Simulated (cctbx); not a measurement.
# X-rays or neutrons for the lightest atoms?

Cell a = 12.8080 Å, b = 6.2700 Å, c = 9.4390 Å, α = 90.00°, β = 111.47°, γ = 90.00°; space group C2/c (no. 15); content Mn4 Cl20 Li8. The heavier atoms are placed; Li is still missing.

Simulated single-crystal data (cctbx): Mo Kα, λ = 0.71073 Å, to d = 0.77 Å, 70 % of the full sphere, strongest reflection 40000 counts, noise from counting, a 6 % proportional error and a noise floor of 15 counts (s.d.); no absorption.

Refinement without Li (map in e/Å³):

```text
Rint 0.041, 806 unique reflections to 0.77 A
cycle     R1     wR2    GooF  max shift (A)
   1  0.0933  0.2514   4.558   0.02282
   2  0.0675  0.1776   3.220   0.00000
final R1 0.0675 wR2 0.1776 GooF 3.220  parameters 11  data/parameter 73.3
atom        x        y        z      Ueq    occ   su(xyz)  su(Uiso or U11)
Mn1    0.00000  0.00000  0.00000   0.0119  1.000  0.00000  0.0004
Cl1    0.58862  0.19035  0.96009   0.0136  1.000  0.00020  0.0004
Cl2    0.68164  0.64596  0.14876   0.0142  1.000  0.00021  0.0004
Cl3    0.00000  0.78456  0.25000   0.0168  1.000  0.00032  0.0005
difference map: max 5.46 min -0.71 rms 0.31
Q1    0.1379  0.5030  0.2504    8    5.64  2.33 A from Cl2
Q2    0.0101  0.0405  0.9901    8    2.34  0.31 A from Mn1
Q3    0.1092  0.3452  0.4898    8    1.50  0.38 A from Cl1
Q4    0.0135  0.2075  0.8003    8    1.47  0.44 A from Cl3
Q5    0.0677  0.2590  0.4294    8    1.16  0.45 A from Cl1
Q6    0.2032  0.1385  0.1544    8    1.13  0.27 A from Cl2
Q7    0.0531  0.5081  0.2455    8    0.58  1.87 A from Cl3
Q8    0.1808  0.1978  0.6890    8    0.50  2.11 A from Cl2
```

The data are simulated with cctbx, not measured: neutrons of λ = 0.84 Å, to d = 0.7 Å, 70 % of the full sphere, strongest reflection 5000 counts, noise from counting, a 6 % proportional error and a noise floor of 15 counts (s.d.); no absorption.

Refinement without Li (map in fm/Å³; only maxima are listed):

```text
Rint 0.073, 1057 unique reflections to 0.70 A
cycle     R1     wR2    GooF  max shift (A)
   1  0.1066  0.2309   2.719   0.01469
   2  0.0864  0.1946   2.291   0.00000
final R1 0.0864 wR2 0.1946 GooF 2.291  parameters 11  data/parameter 96.1
atom        x        y        z      Ueq    occ   su(xyz)  su(Uiso or U11)
Mn1    0.00000  0.00000  0.00000   0.0139  1.000  0.00000  0.0008
Cl1    0.58870  0.18995  0.96031   0.0153  1.000  0.00023  0.0003
Cl2    0.68176  0.64614  0.14834   0.0158  1.000  0.00023  0.0004
Cl3    0.00000  0.78530  0.25000   0.0182  1.000  0.00034  0.0004
difference map: max 2.42 min -9.77 rms 0.46
Q1    0.0129  0.2148  0.7939    8    2.47  0.39 A from Cl3
Q2    0.1179  0.3382  0.4930    8    1.51  0.43 A from Cl1
Q3    0.0738  0.2692  0.4302    8    1.43  0.38 A from Cl1
Q4    0.1945  0.4929  0.2742    8    1.36  1.77 A from Cl2
Q5    0.1470  0.3842  0.7420    8    1.34  2.06 A from Cl2
Q6    0.0918  0.4984  0.2649    8    1.32  2.12 A from Cl3
Q7    0.1924  0.1211  0.1640    8    1.28  0.22 A from Cl2
Q8    0.9965  0.0098  0.0618    8    1.19  0.60 A from Mn1
```

**Question.** Where is Li, and which data fix it better?

Li sits at (0.6377, 0.0005, 0.2497). Adding it takes R1 from 0.068 to 0.035 with X-rays and from 0.086 to 0.048 with neutrons. Its largest coordinate s.u. is 0.00112 with X-rays and 0.00085 with neutrons, so neutrons fix it better in these data. In the X-ray map Q1 marks it. No listed neutron peak is on it. Natural Li has a negative scattering length, so it shows as a hole in the neutron map (minimum -9.8), not among the maxima.

Final neutron refinement:

```text
Rint 0.073, 1057 unique reflections to 0.70 A
cycle     R1     wR2    GooF  max shift (A)
   1  0.0779  0.1727   2.037   0.02516
   2  0.0475  0.1037   1.224   0.00006
final R1 0.0475 wR2 0.1037 GooF 1.224  parameters 15  data/parameter 70.5
atom        x        y        z      Ueq    occ   su(xyz)  su(Uiso or U11)
Mn1    0.00000  0.00000  0.00000   0.0138  1.000  0.00000  0.0004
Cl1    0.58872  0.18996  0.96023   0.0155  1.000  0.00012  0.0002
Cl2    0.68175  0.64605  0.14864   0.0162  1.000  0.00012  0.0002
Cl3    0.00000  0.78523  0.25000   0.0189  1.000  0.00018  0.0002
Li1    0.63791  0.00076  0.24937   0.0302  1.000  0.00085  0.0009
difference map: max 2.05 min -1.87 rms 0.29
Q1    0.0108  0.2148  0.7956    8    2.09  0.40 A from Cl3
Q2    0.1196  0.3414  0.4970    8    1.66  0.46 A from Cl1
Q3    0.0000  0.5000  0.0000    4    1.21  1.78 A from Cl1
Q4    0.0017  0.0197  0.4481    8    1.13  0.51 A from Mn1
Q5    0.1751  0.4925  0.2583    8    0.92  0.46 A from Li1
Q6    0.0769  0.0700  0.9527    8    0.91  1.30 A from Mn1
```

This is a model crystal, built by substitution and not relaxed, with assumed displacement parameters.

Wall times in the study that this comes from, which may hold more runs than are used here (cctbx, Li2MnCl5), on shared hosts:

| run | hardware | runs | wall time |
| --- | --- | --- | --- |
| simulated reflections | 1 thread of Arm Neoverse N1 | 2 | 0.44 s each |
| refinement | 1 thread of Arm Neoverse V2 | 4 | 0.4 to 0.41 s each |

[Middle refinement cycles are left out of these outputs.]

[Logs are printed without paths, hosts, clocks, repeated set-up lines and the standing remarks that a program may print on its own settings, such as how far it seeks lower states.]
